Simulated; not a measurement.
# SiO2 (P4_2/mnm): Si_i (4-fold void), q = +2

One charge state (+2) of a self-interstitial in SiO2 (P4_2/mnm), run in a cell of 96 host atoms with 1 Si put in.

Main program and level: unnamed code; plane-wave PAW DFT, r2SCAN; relaxation and single points of a defect supercell at fixed charge in a uniform background.

## (1) Set-up

The cell holds 97 atoms: 33 Si and 64 O. Its edges and angles: a = 9.926 Å, b = 9.926 Å, c = 11.836 Å, α = 53.4°, β = 53.4°, γ = 73.2°. It derives from SiO2 (space group P4_2/mnm). Nearest the centre at fractional (0.688, 0.438, 0.562): Si97 at 0.00 Å, O68 at 1.66 Å, O89 at 1.66 Å, O83 at 1.66 Å, O70 at 1.66 Å, Si62 at 2.20 Å, Si85 at 2.20 Å, Si52 at 2.20 Å. The cell carries charge +2.

Screening for the image-charge correction: ε∞ = (3.41, 3.41, 3.58), ε0 = (11.60, 11.60, 9.01), computed on the host (DFPT, PBEsol, on the r2SCAN cell), and a cell off the functional's own equilibrium shifts the ionic part.

The cell's shortest repeat is 9.9 Å.

## (2) Relaxing the atoms, r2SCAN

Each atom starts 0.05 Å or so off its site in a random direction: a symmetric start keeps its symmetry, and would miss off-centre moves and Jahn–Teller distortions. Forces are taken at one point at (¼, ¼, ¼). The cell holds 2 electrons fewer than the neutral one, with a uniform background that keeps it neutral on the whole.

File qp2.relax/input.yaml:

```yaml
crystal:
  lattice:
    - [0.0, 4.18479536, 2.66840475]
    - [4.18479536, 0.0, 2.66840475]
    - [4.18479536, 4.18479536, 0.0]
  atoms:
    - { symbol: Si, position: [0.0, 0.0, 0.0] }
    - { symbol: Si, position: [0.5, 0.5, 0.5] }
    - { symbol: Si, position: [0.25, 0.25, 0.25] }
    - { symbol: Si, position: [0.75, 0.75, 0.75] }
    - { symbol: O, position: [0.0, 0.0, 0.30610335] }
    - { symbol: O, position: [0.5, 0.5, 0.80610335] }
    - { symbol: O, position: [0.0, 0.0, 0.69389665] }
    - { symbol: O, position: [0.5, 0.5, 0.19389665] }
    - { symbol: O, position: [0.05610335, 0.44389665, 0.75] }
    - { symbol: O, position: [0.55610335, 0.94389665, 0.25] }
    - { symbol: O, position: [0.44389665, 0.05610335, 0.75] }
    - { symbol: O, position: [0.94389665, 0.55610335, 0.25] }
  supercell: [2, 2, 2]
  defects:
    - { interstitial: { symbol: Si, position: [0.6875, 0.4375, 0.5625] } }
total_charge: 2
basis:
  ecutwfc: 500
  xc_grid: 2
hamiltonian:
  xc: r2scan
  pseudopotentials: { kind: paw, paw: { folder: soft_1 } }
kpoints:
  mp_grid: { grid: [1, 1, 1], shift: [0.25, 0.25, 0.25] }
scf:
  occupations: { method: fixed }
  max_iter: 80
output:
  forces: true
  charged_corrections: { epsilon: [3.41, 3.41, 3.58], static_epsilon: [11.6, 11.6, 9.01] }
relax:
  f_tol: 0.02
  max_steps: 80
  random_displacement: { amplitude: 0.05, seed: 4222 }
checkpoint:
  write: "../qp2.relax.run"
  compress: false
  write_wavefunctions: true
  write_every: 100000
```

Run with:

```console
dft run input.yaml --threads 8 --pin off --max-ram 22609MiB --backend cpu --events-out ev --progress --plain --runs-dir out
```

Numbers of over 12 decimals in the logs are rounded to 6 here.

What it wrote:

```text
[... repeated set-up lines and file paths are left out, and long positions are rounded to six places ...]
Engine: dft, aarch64-unknown-linux-gnu
Pseudopotentials: kind: paw
Pseudopotential: Si, paw, valence charge 4, recommended cutoff 500 eV (meta_gga), soft_1/Si.paw
Pseudopotential: O, paw, valence charge 6, recommended cutoff 500 eV (meta_gga), soft_1/O.paw
Functional definition: r2SCAN
  parameter k0 = 0.174
  parameter k1 = 0.065
  parameter a1 = 4.9479
  exchange = r2scan_x(k0 = k0, k1 = k1, a1 = a1)
  correlation = r2scan_c
Crystal: 97 atoms, lattice volume = 747.688 Å³
Basis set: ecut = 500 eV, 18959 PW (Γ), exchange–correlation on 150×150×180 points (8 copies of the dense FFT grid, shifted against one another)
Bands: 354, of which v1, the nominal top of the filled ones, is band 257 counted from 1 (256 counted from 0)
Symmetry: 1 space group operations
k-points: 1
Non-local potential: Si, projectors of the file, l = 0: 2, l = 1: 2, l = 2: 1
Non-local potential: O, projectors of the file, l = 0: 2, l = 1: 2, l = 2: 1
PAW form: soft (Blöchl's): semilocal exchange-correlation on the pseudo side does not see the compensation charge
PAW frozen core: Si, regenerated for the run's functional (the file was generated under x = pbe(κ = 0.804, μ = 0.219515), c = pbe(β = 0.066725))
PAW frozen core: O, regenerated for the run's functional (the file was generated under x = pbe(κ = 0.804, μ = 0.219515), c = pbe(β = 0.066725))
PAW one-centre angular grid: Si, 302 points (default); XC on 160 Gauss nodes
PAW one-centre angular grid: O, 302 points (default); XC on 160 Gauss nodes
Initial density: superposition of atomic densities (chi_scale 0.1, normalization cell, long waves kept (reshape's long-wave potential 0.30 eV rms))
Initial wavefunctions: pseudopotential atomic-orbital guess
Functional: x = r2scan, c = r2scan; τ floored in thin density (d = 2e-4 eV/Å³)
SCF iter   1: F=—  HF=-57613.077703 eV  |F-HF|=—  |Δ(HF+E_count)|=         —  Δρ=1.55e-1  dr2=1.49e2  dr2_τ=1.89e1  ethr=3.10e-3  ⟨swp⟩=6.0  Hψ=1342  notcnv=0  defer=94
preconditioner: auto → Resta (q_TF=auto, 2.563 Å⁻¹)  ε∞=3.2  [insulator: Δε(μ)=0.473 eV  Ē_g=20.840 eV  n_scr=200 (ndim 8)  ℏωp=30.7 eV  f_vac=0.000  ε∞_Penn≈3.2]
SCF iter   2: F=—  HF=-57585.756507 eV  |F-HF|=—  |Δ(HF+E_count)|=    2.73e1  Δρ=5.52e-2  dr2=1.44e1  dr2_τ=2.77e0  ethr=3.10e-3  ⟨swp⟩=4.0  Hψ=815  notcnv=0  defer=95
SCF iter   3: F=—  HF=-57590.468412 eV  |F-HF|=—  |Δ(HF+E_count)|=    4.71e0  Δρ=3.38e-2  dr2=7.91e0  dr2_τ=4.80e-1  ethr=2.81e-3  ⟨swp⟩=4.0  Hψ=623  notcnv=0  defer=95
SCF iter   4: F=—  HF=-57589.833840 eV  |F-HF|=—  |Δ(HF+E_count)|=   6.35e-1  Δρ=1.78e-2  dr2=1.70e0  dr2_τ=1.51e-1  ethr=1.54e-3  ⟨swp⟩=3.0  Hψ=522  notcnv=0  defer=95
SCF iter   5: F=—  HF=-57589.958230 eV  |F-HF|=—  |Δ(HF+E_count)|=   1.24e-1  Δρ=6.98e-3  dr2=4.09e-1  dr2_τ=2.04e-2  ethr=3.31e-4  ⟨swp⟩=3.0  Hψ=366  notcnv=0  defer=95
SCF iter   6: F=—  HF=-57590.015543 eV  |F-HF|=—  |Δ(HF+E_count)|=   5.73e-2  Δρ=1.21e-2  dr2=1.80e0  dr2_τ=4.56e-2  ethr=7.97e-5  ⟨swp⟩=3.0  Hψ=521  notcnv=0  defer=95  recentre
SCF iter   7: F=—  HF=-57589.960441 eV  |F-HF|=—  |Δ(HF+E_count)|=   5.51e-2  Δρ=1.84e-3  dr2=1.44e-2  dr2_τ=1.13e-3  ethr=7.97e-5  ⟨swp⟩=3.0  Hψ=457  notcnv=0  defer=95
SCF iter   8: F=—  HF=-57589.964817 eV  |F-HF|=—  |Δ(HF+E_count)|=   4.38e-3  Δρ=3.11e-3  dr2=1.23e-1  dr2_τ=2.15e-3  ethr=2.79e-6  ⟨swp⟩=3.0  Hψ=521  notcnv=0  defer=95
SCF iter   9: F=—  HF=-57589.962114 eV  |F-HF|=—  |Δ(HF+E_count)|=   2.70e-3  Δρ=1.78e-3  dr2=3.84e-2  dr2_τ=1.08e-3  ethr=2.79e-6  ⟨swp⟩=3.0  Hψ=458  notcnv=0  defer=95
SCF iter  10: F=—  HF=-57589.961066 eV  |F-HF|=—  |Δ(HF+E_count)|=   1.05e-3  Δρ=3.92e-4  dr2=1.48e-3  dr2_τ=5.85e-5  ethr=2.79e-6  ⟨swp⟩=2.0  Hψ=264  notcnv=0  defer=95
SCF iter  11: F=—  HF=-57589.961856 eV  |F-HF|=—  |Δ(HF+E_count)|=   7.90e-4  Δρ=9.52e-5  dr2=3.54e-5  dr2_τ=4.61e-6  ethr=2.87e-7  ⟨swp⟩=2.0  Hψ=355  notcnv=0  defer=93
SCF iter  12: F=—  HF=-57589.961857 eV  |F-HF|=—  |Δ(HF+E_count)|=   4.44e-7  Δρ=4.96e-5  dr2=1.74e-5  dr2_τ=6.59e-7  ethr=1.95e-9  ⟨swp⟩=5.0  Hψ=1130  notcnv=0
SCF iter  13: F=—  HF=-57589.961857 eV  |F-HF|=—  |Δ(HF+E_count)|=   2.21e-7  Δρ=4.08e-5  dr2=1.93e-5  dr2_τ=3.51e-7  ethr=1.95e-9  ⟨swp⟩=4.0  Hψ=873  notcnv=0
SCF iter  14: F=-57589.961856 eV  HF=-57589.961856 eV  |F-HF|=9.39e-10  |Δ(HF+E_count)|=   4.88e-7  Δρ=2.43e-6  dr2=3.39e-8  dr2_τ=6.58e-9  ethr=1.95e-9  ⟨swp⟩=3.0  Hψ=877  notcnv=0
SCF 1 converged in 14 iterations: F = -57589.961856 eV  dr2 = 3.39e-8
  greatest PAW one-centre occupation: 0.881 electrons in one spin orbital (limit 2), on the O atom at site 69 (counted from 0), in its partial waves of l = 0
relax step   1: F+E_penalty+E_count = -57589.96185613 eV  Δ(F+E_penalty+E_count) = +0.000e0 eV  max|allowed force component| = 9.667e0 eV/Å  Δτ_max = 0.0000 Å  (14 SCF iters, dr2 threshold 1.00e-5 eV, accepted)
[... the SCF cycles and remarks between the steps are left out from here to the last step ...]
relax step   2: F+E_penalty+E_count = -57595.42776782 eV  Δ(F+E_penalty+E_count) = -5.466e0 eV  max|allowed force component| = 6.715e0 eV/Å  Δτ_max = 0.0850 Å  (22 SCF iters, dr2 threshold 1.00e-4 eV, accepted)
relax step   3: F+E_penalty+E_count = -57600.48396116 eV  Δ(F+E_penalty+E_count) = -5.056e0 eV  max|allowed force component| = 2.252e0 eV/Å  Δτ_max = 0.1949 Å  (7 SCF iters, dr2 threshold 1.00e-4 eV, accepted)
relax step   4: F+E_penalty+E_count = -57601.85256063 eV  Δ(F+E_penalty+E_count) = -1.369e0 eV  max|allowed force component| = 3.141e0 eV/Å  Δτ_max = 0.2000 Å  (6 SCF iters, dr2 threshold 1.00e-4 eV, accepted)
relax step   5: F+E_penalty+E_count = -57602.48926894 eV  Δ(F+E_penalty+E_count) = -6.367e-1 eV  max|allowed force component| = 4.721e0 eV/Å  Δτ_max = 0.1950 Å  (6 SCF iters, dr2 threshold 1.00e-4 eV, accepted)
relax step   6: F+E_penalty+E_count = -57603.73057911 eV  Δ(F+E_penalty+E_count) = -1.241e0 eV  max|allowed force component| = 2.010e0 eV/Å  Δτ_max = 0.1194 Å  (6 SCF iters, dr2 threshold 1.00e-4 eV, accepted)
relax step   7: F+E_penalty+E_count = -57604.51447510 eV  Δ(F+E_penalty+E_count) = -7.839e-1 eV  max|allowed force component| = 1.611e0 eV/Å  Δτ_max = 0.2000 Å  (6 SCF iters, dr2 threshold 1.00e-4 eV, accepted)
relax step   8: F+E_penalty+E_count = -57604.68350192 eV  Δ(F+E_penalty+E_count) = -1.690e-1 eV  max|allowed force component| = 4.388e-1 eV/Å  Δτ_max = 0.0667 Å  (5 SCF iters, dr2 threshold 1.00e-4 eV, accepted)
relax step   9: F+E_penalty+E_count = -57604.71021682 eV  Δ(F+E_penalty+E_count) = -2.671e-2 eV  max|allowed force component| = 8.742e-1 eV/Å  Δτ_max = 0.2000 Å  (6 SCF iters, dr2 threshold 1.43e-5 eV, accepted)
relax step  10: F+E_penalty+E_count = -57604.81572202 eV  Δ(F+E_penalty+E_count) = -1.055e-1 eV  max|allowed force component| = 1.788e0 eV/Å  Δτ_max = 0.2000 Å  (6 SCF iters, dr2 threshold 5.67e-5 eV, accepted)
relax step  11: F+E_penalty+E_count = -57605.52775857 eV  Δ(F+E_penalty+E_count) = -7.120e-1 eV  max|allowed force component| = 1.746e0 eV/Å  Δτ_max = 0.1948 Å  (6 SCF iters, dr2 threshold 1.00e-4 eV, accepted)
relax step  12: F+E_penalty+E_count = -57606.13000490 eV  Δ(F+E_penalty+E_count) = -6.022e-1 eV  max|allowed force component| = 1.886e0 eV/Å  Δτ_max = 0.1912 Å  (6 SCF iters, dr2 threshold 1.00e-4 eV, accepted)
relax step  13: F+E_penalty+E_count = -57606.77387969 eV  Δ(F+E_penalty+E_count) = -6.439e-1 eV  max|allowed force component| = 1.113e0 eV/Å  Δτ_max = 0.2000 Å  (6 SCF iters, dr2 threshold 1.00e-4 eV, accepted)
relax step  14: F+E_penalty+E_count = -57606.59124731 eV  Δ(F+E_penalty+E_count) = +1.826e-1 eV  max|allowed force component| = 2.970e0 eV/Å  Δτ_max = 0.0951 Å  (6 SCF iters, dr2 threshold 1.00e-4 eV, rejected (line search))
relax step  15: F+E_penalty+E_count = -57606.83585405 eV  Δ(F+E_penalty+E_count) = -6.197e-2 eV  max|allowed force component| = 2.267e-1 eV/Å  Δτ_max = 0.0395 Å  (8 SCF iters, accepted)
relax step  16: F+E_penalty+E_count = -57606.84323341 eV  Δ(F+E_penalty+E_count) = -7.379e-3 eV  max|allowed force component| = 4.775e-2 eV/Å  Δτ_max = 0.0208 Å  (5 SCF iters, dr2 threshold 3.21e-6 eV, accepted)
SCF iter   1: F=—  HF=-57606.842998 eV  |F-HF|=—  |Δ(HF+E_count)|=         —  Δρ=2.96e-4  dr2=5.39e-4  dr2_τ=2.86e-3  ethr=1.24e-6  ⟨swp⟩=5.0  Hψ=695  notcnv=0  defer=95
SCF iter   2: F=—  HF=-57606.843139 eV  |F-HF|=—  |Δ(HF+E_count)|=   1.41e-4  Δρ=1.68e-4  dr2=1.60e-4  dr2_τ=5.43e-6  ethr=1.05e-7  ⟨swp⟩=2.0  Hψ=486  notcnv=0  defer=95
SCF iter   3: F=—  HF=-57606.843121 eV  |F-HF|=—  |Δ(HF+E_count)|=   1.74e-5  Δρ=4.23e-5  dr2=7.47e-6  dr2_τ=1.76e-6  ethr=3.12e-8  ⟨swp⟩=2.0  Hψ=496  notcnv=0  defer=92
SCF iter   4: F=—  HF=-57606.843809 eV  |F-HF|=—  |Δ(HF+E_count)|=   6.88e-4  Δρ=1.60e-5  dr2=8.68e-7  dr2_τ=1.08e-7  ethr=1.45e-9  ⟨swp⟩=2.0  Hψ=518  notcnv=0  defer=92
SCF iter   5: F=-57606.843809 eV  HF=-57606.843809 eV  |F-HF|=4.68e-8  |Δ(HF+E_count)|=   3.74e-7  Δρ=4.23e-6  dr2=9.22e-8  dr2_τ=1.92e-8  ethr=1.95e-11  ⟨swp⟩=3.0  Hψ=1190  notcnv=0
SCF 17 converged in 5 iterations: F = -57606.843809 eV  dr2 = 9.22e-8
relax step  17: F+E_penalty+E_count = -57606.84380908 eV  Δ(F+E_penalty+E_count) = -5.757e-4 eV  max|allowed force component| = 9.039e-3 eV/Å  Δτ_max = 0.0037 Å  (5 SCF iters, accepted)
NSCF: frozen V_eff on 1 k-points
the band table was solved once a step of the walk had ended and its energy, with any forces and stress, was formed, with the checks that follow a solve (1793 applications of the Hamiltonian). They found nothing against the state; [...]
iter 1 solved again at ethr=1.79e-11 eV; its pass at ethr=3.10e-3 eV (dr2=9.22e-8 eV) is discarded
SCF iter   1: F=—  HF=-57606.843809 eV  |F-HF|=—  |Δ(HF+E_count)|=         —  Δρ=4.23e-6  dr2=9.22e-8  dr2_τ=1.92e-8  ethr=1.79e-11  ⟨swp⟩=1.0  Hψ=986  notcnv=0
SCF iter   2: F=-57606.843809 eV  HF=-57606.843809 eV  |F-HF|=3.59e-9  |Δ(HF+E_count)|=   9.98e-9  Δρ=1.53e-6  dr2=1.37e-8  dr2_τ=1.33e-9  ethr=1.79e-11  ⟨swp⟩=4.0  Hψ=983  notcnv=0
SCF 18 converged in 2 iterations: F = -57606.843809 eV  dr2 = 1.37e-8
NSCF: frozen V_eff on 1 k-points
the band table was solved once a step of the walk had ended and its energy, with any forces and stress, was formed, with the checks that follow a solve (1144 applications of the Hamiltonian). They found nothing against the state; [...]
SCF converged after 2 iterations
Free energy (F): -57606.843809 eV
Harris-Foulkes:  -57606.843809 eV  (|F-HF|=3.59e-9)
Internal energy: -57606.843809 eV  (E = F + TS)
E sigma→0 (E₀):  -57606.843809 eV
Fermi energy:    12.261730 eV
--- Per-component energies (eV) ---
  E_band       = 756.472709
  E_kinetic    = 12751.721194
  E_local      = -19389.133191  (includes V_loc(G=0)·N_el)
  E_nonlocal   = 3952.831419
  E_hartree    = 7184.554378
  E_xc         = -6399.033103
  E_vxc        = -8397.688825  (∫ρ·V_xc dr)
  E_paw        = -27720.912326  (= ΣΔE_a)
  E_vpaw       = -3028.439673  (= ΣTr[D̂ρ^β])
  E_aug_tail   = 0.019550  (compensation charges beyond the density's cutoff)
  E_vtau       = 498.053255  (kinetic-family band-sum trace: ∫τ·v_τ [+ j·A + Jᵃ·Aᵃ] dr)
  E_ewald      = -27982.325205
  E_core_change = -4.566524  (= ΣΔE_core)
  E_smearing   = -0.000000  (= −TS)
  E_closure    = 0.000000  (closes the sum)
  E_deformation_potential = 39.082746  (in the stress; not in F)
  Σ components = -57606.843809   (vs F -57606.843809, Δ=0.00e0)
--- Forces (eV/Å), atoms counted from 1 ---
  atom   1  Si    -0.00190638     0.00260791     0.00578406
  atom   2  Si     0.00215279    -0.00052662     0.00299333
  [... 49 atoms left out ...]
  atom  52  Si    -0.00338886     0.00008461    -0.00198845
  [... 9 atoms left out ...]
  atom  62  Si    -0.00159717     0.00076453    -0.00385654
  [... 5 atoms left out ...]
  atom  68  O      0.00082860     0.00055210    -0.00051929
  atom  69  O     -0.00181046    -0.00041296     0.00120298
  atom  70  O     -0.00508074     0.00249580     0.00102866
  [... 12 atoms left out ...]
  atom  83  O      0.00417831    -0.00212477     0.00074943
  [... 1 atom left out ...]
  atom  85  Si    -0.00372078    -0.00138494    -0.00237003
  [... 1 atom left out ...]
  atom  87  Si     0.00552277    -0.00044716    -0.00131977
  [... 1 atom left out ...]
  atom  89  O     -0.00034635    -0.00150924    -0.00102884
  [... 7 atoms left out ...]
  atom  97  Si     0.00110230    -0.00327699     0.00040523
  max |Σ_I F_I| component: 3.60e-3 eV/Å
--- Charged-cell corrections in eV (Makov–Payne, q = +2.000 e, ε = [11.600, 11.600, 9.010]) ---
  F (periodic)     = -57606.843809  (uncorrected; the corrections below are reported, never added to it)
  E_corr1          = +0.859523  (monopole, q²α_M/2ε̄L, of the cell on which ε is isotropic)
  F Makov-Payne    = -57605.984286  (F + E_corr1; no measured alignment; for a localised charge, not one spread in a band: unchecked)
  no potential alignment in this run, which stands beside a crystal: run the host's input off dft write-host-input, and read the two finished runs by dft place-levels (neither reads a slab, a wire or a sheet, whose cell leaves a vacuum)
--- Band table (eV) ---
  k-point 0: bands = ["-13.2995", "-12.7151", "-12.4470", "-12.4179", [... 346 left out ...] "24.1762", "24.2189", "24.2569", "24.2764"]
--- Relaxed structure (17 steps of the walk, 16 accepted, 0 SCFs on fresh bases) ---
  F+E_penalty+E_count = -57606.84380908 eV   max|allowed force component| = 9.039e-3 eV/Å
  atoms:
    - { symbol: Si, position: [0.000654, 0.000244, -0.002704] }
    - { symbol: Si, position: [0.250141, 0.246312, 0.252105] }
    [... 49 atoms left out ...]
    - { symbol: Si, position: [0.883364, 0.365313, 0.375324] }
    [... 9 atoms left out ...]
    - { symbol: Si, position: [0.755507, 0.237223, 0.753540] }
    [... 5 atoms left out ...]
    - { symbol: O, position: [0.751333, 0.245381, 0.597893] }
    - { symbol: O, position: [0.530282, 0.218391, 0.874784] }
    - { symbol: O, position: [0.793593, 0.455067, 0.616576] }
    [... 12 atoms left out ...]
    - { symbol: O, position: [0.718651, 0.530113, 0.393763] }
    [... 1 atom left out ...]
    - { symbol: Si, position: [0.489122, 0.494657, 0.498739] }
    [... 1 atom left out ...]
    - { symbol: Si, position: [0.579086, 0.669625, 0.699878] }
    [... 1 atom left out ...]
    - { symbol: O, position: [0.485433, 0.475819, 0.660084] }
    [... 7 atoms left out ...]
    - { symbol: Si, position: [0.671729, 0.576930, 0.549497] }
```

Elapsed: 3.5 min, on 8 threads of Arm Neoverse V2, shared host; peak memory 2.5 GiB; 26 min of CPU time.

The steps of the relaxation:

```csv
step,energy less that of the first step (eV),largest force component (eV/Å)
1,0.0000,9.6673
2,-5.4659,6.7146
3,-10.5221,2.2523
4,-11.8907,3.1413
5,-12.5274,4.7208
6,-13.7687,2.0098
7,-14.5526,1.6109
8,-14.7216,0.4388
9,-14.7484,0.8742
10,-14.8539,1.7881
11,-15.5659,1.7462
12,-16.1681,1.8857
13,-16.8120,1.1128
14,-16.6294,2.9705
15,-16.8740,0.2267
16,-16.8814,0.0478
17,-16.8820,0.0090
```

Relaxation step 14 was tried and not accepted.

The atoms that moved most (Å, from the sites as typed, ahead of the random displacement, the mean shift of all atoms taken out):

| atom | dx | dy | dz | length |
| --- | --- | --- | --- | --- |
| Si97 | 1.053 | -0.242 | 0.660 | 1.266 |
| Si87 | 0.995 | 0.242 | -0.007 | 1.024 |
| O89 | -0.148 | -0.064 | -0.207 | 0.262 |
| O78 | -0.147 | -0.064 | 0.192 | 0.250 |
| O93 | -0.213 | -0.129 | -0.007 | 0.249 |
| O91 | 0.104 | 0.064 | -0.206 | 0.239 |
| O92 | 0.105 | 0.064 | 0.193 | 0.229 |
| O70 | -0.217 | 0.059 | -0.007 | 0.224 |

The largest force component ends at 0.0090 eV/Å, within the tolerance of 0.02 eV/Å. The energy fell by 16.88 eV, counted from the randomly displaced start.

Neighbours of Si97 at the end:

```csv
atom,distance (Å)
O70,1.647
O78,1.661
O89,1.661
O83,1.924
Si87,2.091
Si74,2.655
Si85,2.656
O81,2.662
```

Among the bonds that opened: O70–Si87 1.81 to 2.72 Å; O89–Si87 1.76 to 2.72 Å; O78–Si87 1.76 to 2.72 Å.

Among the atoms that came to bonding distance: O78–Si97 1.66 Å (from 2.51).

(Part 1 of 2 ends here.)

[Logs are printed without paths, hosts, clocks, repeated set-up lines and the standing remarks that a program may print on its own settings, such as how far it seeks lower states.]

[Hosts, paths, dates, database ids (printed as entryN), source tags and the programs' standing remarks are cut or masked in the printed files.]

[A defect's name tells the site on which it was built; relaxed atoms can leave that site.]

[For some hosts the program warned that the k-mesh of the response run may be too coarse for force constants and the static dielectric constant; such warnings are not shown here.]
